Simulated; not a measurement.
## Collinear magnetic orders of Os/1 ML Ni on Os(0001), fcc site, 2 substrate layers

A self-consistent run ends on one state, which hangs on the start. Several orders of Os/1 ML Ni on Os(0001), fcc site, 2 substrate layers are therefore started and their energies compared.

Program: an electronic-structure code. Level of theory: PBEsol; plane-wave spin-polarised DFT, collinear, PAW, self-consistent single point; PAW set soft_1. Results are calculated unless marked as measured.

## (1) Set-up

The cell holds 4 atoms: 3 Os and 1 Ni. Cell: a = 2.734 Å, b = 2.734 Å, c = 20.310 Å, α = 90.0°, β = 90.0°, γ = 120.0°. pseudomorphic film on the measured substrate lattice, hard-sphere layer spacings, unrelaxed, 14 A of vacuum. Vacuum lies along c.

## (2) Start 1: ferro +

A self-consistent run from these starting moments shows which magnetic state they lead to.

All moments start parallel, the simplest order.

input.yaml

```yaml
crystal:
  lattice:
    - [2.7341, 0.0, 0.0]
    - [-1.36705, 2.3678, 0.0]
    - [0.0, 0.0, 20.309521]
  atoms:
    - { symbol: Os, position: [0.0, 0.0, 0.344666] }
    - { symbol: Os, position: [0.666667, 0.333333, 0.451013] }
    - { symbol: Ni, position: [0.333333, 0.666667, 0.553173], spin: 1.0 }
    - { symbol: Os, position: [0.0, 0.0, 0.655334] }
magnetization:
  spin_polarized: true
kpoints:
  mp_grid: { grid: [18, 18, 1] }
hamiltonian:
  xc: pbesol
  pseudopotentials: { kind: paw, paw: { folder: soft_1 }, xc_functional: pbe }
scf:
  occupations: { method: fermi_dirac, width: 0.05 }
  lower_state_search: "off"
checkpoint:
  write: ground.run
  compress: false
  write_wavefunctions: false
  write_every: 100000
```

Launch:

```bash
dft run input.yaml --threads 4 --pin off --max-ram 8192MiB --backend cpu --events-out ev --progress --plain --runs-dir out
```

Numbers of over 12 decimals in the logs are rounded to 6 here.

The log of the run:

```text
Warning: the atoms were moved onto the symmetric positions of the space group found under crystal.symmetry.tolerance 1.0e-5 (fractional; no operation is sought that the atoms, as they stand in a round, miss by more than twice it, and no atom is moved by as much as it), and the run uses the moved positions. Before a round's move an operation carried an atom to 2.73e-6 Å from where it should land, the largest such dist [...]
Engine: dft, aarch64-unknown-linux-gnu
Pseudopotentials: kind: paw
Pseudopotential: Os, paw, valence charge 16, recommended cutoff 420 eV (normal), soft_1/Os.paw
Pseudopotential: Ni, paw, valence charge 18, recommended cutoff 420 eV (normal), soft_1/Ni.paw
Functional definition: PBEsol
  exchange = pbesol_x
  correlation = pbesol_c
Crystal: 4 atoms, lattice volume = 131.480 Å³
Basis set: ecut = 420 eV, 2581 PW (Γ)
Bands: 41, of which v1, the nominal top of the filled ones, is band 33 counted from 1 (32 counted from 0)
Symmetry: 6 space group operations
Space group: P3m1 (ITA 156), of the structure as read, at distance tolerance 5.1e-5 Å
Magnetic group: BNS 156.49 (UNI 1279), of the structure as read, at distance tolerance 5.1e-5 Å
k-points: 37 of 324 (time reversal used)
Non-local potential: Os, projectors of the file, l = 0: 3, l = 1: 2, l = 2: 2, l = 3: 1
Non-local potential: Ni, projectors of the file, l = 0: 3, l = 1: 2, l = 2: 3, l = 3: 1
PAW form: soft (Blöchl's): semilocal exchange-correlation on the pseudo side does not see the compensation charge
PAW frozen core: Os, regenerated for the run's functional, and the local potential with it (the file was generated under x = pbe(κ = 0.804, μ = 0.219515), c = pbe(β = 0.066725))
PAW frozen core: Ni, regenerated for the run's functional, and the local potential with it (the file was generated under x = pbe(κ = 0.804, μ = 0.219515), c = pbe(β = 0.066725))
PAW one-centre angular grid: Os, 590 points (default); XC on 64 Gauss nodes
PAW one-centre angular grid: Ni, 590 points (default); XC on 64 Gauss nodes
Initial density: superposition of atomic densities (neutral atoms: chi_scale 0, normalization atom)
Starting moments: Σ|m| = 1 μB on 1 of 4 sites
Initial wavefunctions: pseudopotential atomic-orbital guess
Functional: x = pbesol(κ = 0.804, μ = 0.123457), c = pbesol(β = 0.046)
SCF iter   1: F=—  HF=-39560.574737 eV  |F-HF|=—  |Δ(HF+E_count)|=         —  Δρ=8.00e-2 (↑2.65e-2 ↓8.00e-2)  dr2=3.62e1  dr2_m=1.32e0  M=0.167 μB ∫|m|=0.237 μB  β_m=0.30  ethr=3.10e-3  ⟨swp⟩=9.0  Hψ=14289  notcnv=0  defer=8
preconditioner: auto → LDOS  [metal: Δε(μ)=0.016 eV  Ē_g=6.249 eV  σ=0.050 eV  W_gap=0.08  n_scr=14 (ndim 8)  ℏωp=18.9 eV  f_vac=0.503  D(μ)=3.33/eV (n_scr^D=12)]
spin=Collinear: LDOS preconditioning applied to the charge; magnetization (m = ρ↑ − ρ↓) channel mixes plain (no charge-response kernel on spin).
SCF iter   2: F=—  HF=-39559.009862 eV  |F-HF|=—  |Δ(HF+E_count)|=    1.56e0  Δρ=4.77e-2 (↑1.50e-2 ↓4.77e-2)  dr2=1.22e1  dr2_m=5.37e-1  M=0.190 μB ∫|m|=0.256 μB  β_m=0.30  ethr=3.10e-3  ⟨swp⟩=2.1  Hψ=5193  notcnv=0  defer=64
SCF iter   3: F=—  HF=-39558.496212 eV  |F-HF|=—  |Δ(HF+E_count)|=   5.14e-1  Δρ=2.11e-2 (↑2.11e-2 ↓2.03e-2)  dr2=4.58e0  dr2_m=3.44e-3  M=0.516 μB ∫|m|=0.588 μB  β_m=0.30  ethr=3.10e-3  ⟨swp⟩=2.6  Hψ=4824  notcnv=0  defer=64
SCF iter   4: F=—  HF=-39558.455065 eV  |F-HF|=—  |Δ(HF+E_count)|=   4.11e-2  Δρ=1.34e-2 (↑6.12e-3 ↓1.34e-2)  dr2=2.77e-1  dr2_m=8.73e-2  M=0.345 μB ∫|m|=0.401 μB  β_m=0.30  ethr=3.10e-3  ⟨swp⟩=2.0  Hψ=3904  notcnv=0  defer=53
SCF iter   5: F=—  HF=-39558.449558 eV  |F-HF|=—  |Δ(HF+E_count)|=   5.51e-3  Δρ=8.04e-3 (↑8.04e-3 ↓2.88e-3)  dr2=1.95e-1  dr2_m=2.79e-2  M=0.369 μB ∫|m|=0.431 μB  β_m=0.30  ethr=4.19e-4  ⟨swp⟩=2.1  Hψ=4461  notcnv=0  defer=53
SCF iter   6: F=—  HF=-39558.457838 eV  |F-HF|=—  |Δ(HF+E_count)|=   8.28e-3  Δρ=7.30e-3 (↑7.30e-3 ↓1.71e-3)  dr2=1.19e-1  dr2_m=2.20e-2  M=0.347 μB ∫|m|=0.412 μB  β_m=0.30  ethr=2.96e-4  ⟨swp⟩=1.9  Hψ=3364  notcnv=0  defer=53
SCF iter   7: F=—  HF=-39558.457988 eV  |F-HF|=—  |Δ(HF+E_count)|=   1.50e-4  Δρ=6.61e-3 (↑3.94e-3 ↓6.61e-3)  dr2=2.13e-2  dr2_m=3.33e-2  M=0.298 μB ∫|m|=0.360 μB  β_m=0.30  ethr=1.80e-4  ⟨swp⟩=1.7  Hψ=3417  notcnv=0  defer=53
SCF iter   8: F=—  HF=-39558.460222 eV  |F-HF|=—  |Δ(HF+E_count)|=   2.23e-3  Δρ=6.09e-3 (↑3.36e-3 ↓6.09e-3)  dr2=2.16e-2  dr2_m=2.68e-2  M=0.276 μB ∫|m|=0.337 μB  β_m=0.30  ethr=3.22e-5  ⟨swp⟩=1.2  Hψ=3140  notcnv=0  defer=53
SCF iter   9: F=—  HF=-39558.461369 eV  |F-HF|=—  |Δ(HF+E_count)|=   1.15e-3  Δρ=4.30e-3 (↑3.61e-3 ↓4.30e-3)  dr2=1.12e-3  dr2_m=1.88e-2  M=0.263 μB ∫|m|=0.321 μB  β_m=0.30  ethr=3.22e-5  ⟨swp⟩=1.3  Hψ=3001  notcnv=0  defer=53
SCF iter  10: F=—  HF=-39558.462501 eV  |F-HF|=—  |Δ(HF+E_count)|=   1.13e-3  Δρ=3.66e-3 (↑3.55e-3 ↓3.66e-3)  dr2=4.77e-5  dr2_m=1.57e-2  M=0.248 μB ∫|m|=0.303 μB  β_m=0.30  ethr=1.70e-6  ⟨swp⟩=2.0  Hψ=3982  notcnv=0  defer=53
[...]
spin-set hold released at iteration 10 (site moments contracting): the magnetisation degrees of freedom join the quasi-Newton model from the next iteration; the mixer history was flushed
[...]
SCF iter  15: F=—  HF=-39558.468897 eV  |F-HF|=—  |Δ(HF+E_count)|=   1.37e-4  Δρ=5.23e-4 (↑5.23e-4 ↓2.35e-4)  dr2=9.42e-4  dr2_m=4.12e-5  M=0.027 μB ∫|m|=0.033 μB  β_m=0.88  ethr=7.22e-8  ⟨swp⟩=2.0  Hψ=4784  notcnv=0  defer=53
SCF iter  16: F=—  HF=-39558.468939 eV  |F-HF|=—  |Δ(HF+E_count)|=   4.24e-5  Δρ=4.64e-5 (↑4.47e-5 ↓4.64e-5)  dr2=9.21e-6  dr2_m=9.76e-7  M=0.004 μB ∫|m|=0.004 μB  β_m=0.78  ethr=7.22e-8  ⟨swp⟩=2.9  Hψ=5806  notcnv=0  defer=53
SCF iter  17: F=—  HF=-39558.468942 eV  |F-HF|=—  |Δ(HF+E_count)|=   2.75e-6  Δρ=2.98e-5 (↑2.51e-5 ↓2.98e-5)  dr2=4.98e-6  dr2_m=3.29e-7  M=0.001 μB ∫|m|=0.001 μB  β_m=0.69  ethr=1.40e-8  ⟨swp⟩=3.0  Hψ=6021  notcnv=0  defer=53
SCF iter  18: F=—  HF=-39558.468944 eV  |F-HF|=—  |Δ(HF+E_count)|=   2.17e-6  Δρ=1.30e-5 (↑1.30e-5 ↓1.04e-5)  dr2=2.69e-7  dr2_m=1.34e-7  M=0.000 μB ∫|m|=0.001 μB  β_m=0.85  ethr=7.55e-9  ⟨swp⟩=2.0  Hψ=4216  notcnv=0  defer=53
SCF iter  19: F=—  HF=-39558.468945 eV  |F-HF|=—  |Δ(HF+E_count)|=   1.00e-6  Δρ=7.45e-6 (↑7.45e-6 ↓6.41e-6)  dr2=2.80e-7  dr2_m=2.86e-8  M=0.000 μB ∫|m|=0.000 μB  β_m=0.87  ethr=1.52e-10  ⟨swp⟩=3.0  Hψ=7035  notcnv=0
iter 20 did not close the SCF: its close was put off for a magnetic moment that had not settled (scf_convergence_deferred on its scf_iter line)
SCF iter  20: F=-39558.468945 eV  HF=-39558.468945 eV  |F-HF|=3.03e-9  |Δ(HF+E_count)|=   3.17e-8  Δρ=2.42e-6 (↑1.88e-6 ↓2.42e-6)  dr2=1.10e-8  dr2_m=4.35e-9  M=0.000 μB ∫|m|=0.000 μB  β_m=0.82  ethr=1.52e-10  ⟨swp⟩=1.5  Hψ=7580  notcnv=0
iter 21 did not close the SCF: its close was put off for a magnetic moment that had not settled (scf_convergence_deferred on its scf_iter line)
SCF iter  21: F=-39558.468945 eV  HF=-39558.468945 eV  |F-HF|=3.01e-9  |Δ(HF+E_count)|=   1.29e-8  Δρ=1.39e-6 (↑1.09e-6 ↓1.39e-6)  dr2=4.89e-9  dr2_m=3.64e-10  M=0.000 μB ∫|m|=0.000 μB  β_m=0.72  ethr=1.66e-11  ⟨swp⟩=1.7  Hψ=9868  notcnv=0
SCF iter  22: F=-39558.468945 eV  HF=-39558.468945 eV  |F-HF|=1.05e-9  |Δ(HF+E_count)|=   1.53e-9  Δρ=4.19e-7 (↑4.00e-7 ↓4.19e-7)  dr2=1.16e-9  dr2_m=6.48e-11  M=0.000 μB ∫|m|=0.000 μB  ethr=7.41e-12  ⟨swp⟩=1.7  Hψ=8516  notcnv=0
WARN: the starting moments were not kept: the SCF closed with an absolute magnetisation of 2.5e-5 μB, where they sum to 1 μB in size (1 site). That is at most 0.1 of that sum. Measured as dr2_m measures the in/out step, that magnetisation stands 1.0e-10 eV from none, at or under the dr2_threshold of 1.0e-7 eV: it is no larger than a step whose dr2_m would equal this threshold. The system may hold no moment; this SCF  [...]
SCF 1 converged in 22 iterations: F = -39558.468945 eV  dr2 = 1.16e-9
  greatest PAW one-centre occupation: 1.001 electrons in one spin orbital (limit 2), on the Ni atom at site 2 (counted from 0), in its partial waves of l = 1
SCF converged after 22 iterations
Magnetization: 0.0000 μB (33.0000 up, 33.0000 down)
Absolute magnetization: 0.0000 μB (∫|ρ↑−ρ↓|, with the PAW one-centre terms)
Spin contamination: 0.0000 ħ² per cell (⟨S²⟩ above its minimum at these occupations)
Per-site moments (μB) at R_I (Å): [(8.636438166552068e-6, 1.103524), (-2.5503542640426624e-6, 1.075403), (2.2875534055426705e-6, 1.075403), (7.2172663909448294e-6, 1.075410)]
Free energy (F): -39558.468945 eV
Harris-Foulkes:  -39558.468945 eV  (|F-HF|=1.05e-9)
Internal energy: -39558.421282 eV  (E = F + TS)
E sigma→0 (E₀):  -39558.445114 eV
Entropy (-TS):   -0.047663 eV (-11.916 meV/atom)
Fermi energy:    6.460436 eV
--- Per-component energies (eV) ---
  E_band       = -1603.226638
  E_kinetic    = 1800.556122
  E_local      = -79892.162873  (includes V_loc(G=0)·N_el)
  E_nonlocal   = 483.712044
  E_hartree    = 39113.922728
  E_xc         = -802.413868
  E_vxc        = -873.372798  (∫ρ·V_xc dr)
  E_paw        = -28364.635078  (= ΣΔE_a)
  E_vpaw       = -1349.810789  (= ΣTr[D̂ρ^β])
  E_aug_tail   = 0.002259  (compensation charges beyond the density's cutoff)
  E_ewald      = 28101.656102
  E_core_change = 0.941282  (= ΣΔE_core)
  E_smearing   = -0.047663  (= −TS)
  E_closure    = -0.000000  (closes the sum)
  Σ components = -39558.468945   (vs F -39558.468945, Δ=0.00e0)
```

The job ended after 15 s (4 threads of Arm Neoverse V2, shared host; peak memory 0.56 GiB).

The column dr2 measures how far the density is from self-consistency, as an energy; F and HF (Harris–Foulkes) agree once it is small.

The site moment vanishes on all atoms.

The run ends non-magnetic by the rule used here (no moment over 0.15 μB; the largest is 0.000).

## (3) Start 2: antiferro q=(0,1/2,0) +−

Wavevectors q are in fractions of the reciprocal vectors of the first cell as typed.

Now an order with opposed moments, at the same cutoff and smearing.

This order needs a doubled cell of 8 atoms.

input.yaml, the sections that differ from step 2:

```yaml
crystal:
  lattice:
    - [2.7341, 0.0, 0.0]
    - [-2.7341, 4.7356, 0.0]
    - [0.0, 0.0, 20.309521]
  atoms:
    - { symbol: Os, position: [0.0, 0.0, 0.344666] }
    - { symbol: Os, position: [0.0, 0.5, 0.344666] }
    - { symbol: Os, position: [0.666667, 0.1666665, 0.451013] }
    - { symbol: Os, position: [0.666667, 0.6666665, 0.451013] }
    - { symbol: Ni, position: [0.333333, 0.3333335, 0.553173], spin: 1.0 }
    - { symbol: Ni, position: [0.333333, 0.8333335, 0.553173], spin: -1.0 }
    - { symbol: Os, position: [0.0, 0.0, 0.655334] }
    - { symbol: Os, position: [0.0, 0.5, 0.655334] }
kpoints:
  mp_grid: { grid: [18, 9, 1] }
# magnetization, hamiltonian, scf, checkpoint: as in step 2
```

The log of the run:

```text
[...]
Crystal: 8 atoms, lattice volume = 262.960 Å³
Basis set: ecut = 420 eV, 5121 PW (Γ)
Bands: 81, of which v1, the nominal top of the filled ones, is band 66 counted from 1 (65 counted from 0)
Symmetry: 2 space group operations
[...]
k-points: 50 of 162 (time reversal used)
[...]
Starting moments: Σ|m| = 2 μB on 2 of 8 sites
Starting magnetic order: antiferromagnet; a translation exchanges its spin sublattices: spin-degenerate at every k-point
[...]
SCF iter   1: F=—  HF=-79121.169399 eV  |F-HF|=—  |Δ(HF+E_count)|=         —  Δρ=5.94e-2 (↑5.94e-2 ↓5.94e-2)  dr2=7.23e1  dr2_m=2.60e0  M=0.000 μB ∫|m|=0.411 μB  β_m=0.30  ethr=3.10e-3  ⟨swp⟩=8.0  Hψ=17764  notcnv=0  defer=22
[...]
SCF iter  22: F=-79116.937890 eV  HF=-79116.937890 eV  |F-HF|=7.42e-10  |Δ(HF+E_count)|=  7.28e-11  Δρ=2.53e-7 (↑2.53e-7 ↓2.52e-7)  dr2=7.71e-10  dr2_m=5.33e-11  M=0.000 μB ∫|m|=0.000 μB  ethr=1.00e-12  ⟨swp⟩=1.7  Hψ=11153  notcnv=0
[...]
SCF 1 converged in 22 iterations: F = -79116.937890 eV  dr2 = 7.71e-10
[...]
SCF converged after 22 iterations
Magnetization: 0.0000 μB (66.0000 up, 66.0000 down)
Absolute magnetization: 0.0000 μB (∫|ρ↑−ρ↓|, with the PAW one-centre terms)
[...]
Per-site moments (μB) at R_I (Å): [(4.385083868768023e-6, 1.103524), (-4.385083868768023e-6, 1.103524), (-4.909130674842377e-7, 1.075403), (4.909130674842377e-7, 1.075403), (-9.349309643250023e-7, 1.075403), (9.349309643250028e-7, 1.075403), (-7.872544949387128e-6, 1.075410), (7.872544949387128e-6, 1.075410)]
Free energy (F): -79116.937890 eV
[...]
Internal energy: -79116.842565 eV  (E = F + TS)
E sigma→0 (E₀):  -79116.890228 eV
Entropy (-TS):   -0.095325 eV (-11.916 meV/atom)
Fermi energy:    6.460432 eV
[...]
```

Run time: 40 s. Hardware: 4 threads; peak memory 1.5 GiB; 2.6 min of CPU time.

The site moment vanishes on all atoms.

The run ends non-magnetic by the rule used here (no moment over 0.15 μB; the largest is 0.000).

## (4) Summary of results

- lowest state found: non-magnetic
- starts that kept a moment: 0 of 2

None of the 2 starts keeps a moment, so these runs find no magnetism at this level; orders in larger cells may still exist. The runs' energies spread over under 0.001 meV an atom.

What this leaves open: Only free energies at a smearing of 0.05 eV are compared; with states at the Fermi level the differences shift at zero width. Only 1 distinct collinear end states were compared; further patterns, canted and longer-period orders are not in the ranking. The program's own search for lower states was off in the run that this rests on.

[Logs and program files are shortened in this print: banners, set-up blocks, solver, clock and traceback lines can be left out without a mark of their own.]

[Logs are printed without paths, hosts, clocks, repeated set-up lines and the standing remarks that a program may print on its own settings, such as how far it seeks lower states.]

[Hosts, paths, dates, database ids (printed as entryN), source tags and the programs' standing remarks are cut or masked in the printed files.]

[Where a cell is said to come from a database of computed structures, the database is the Materials Project.]
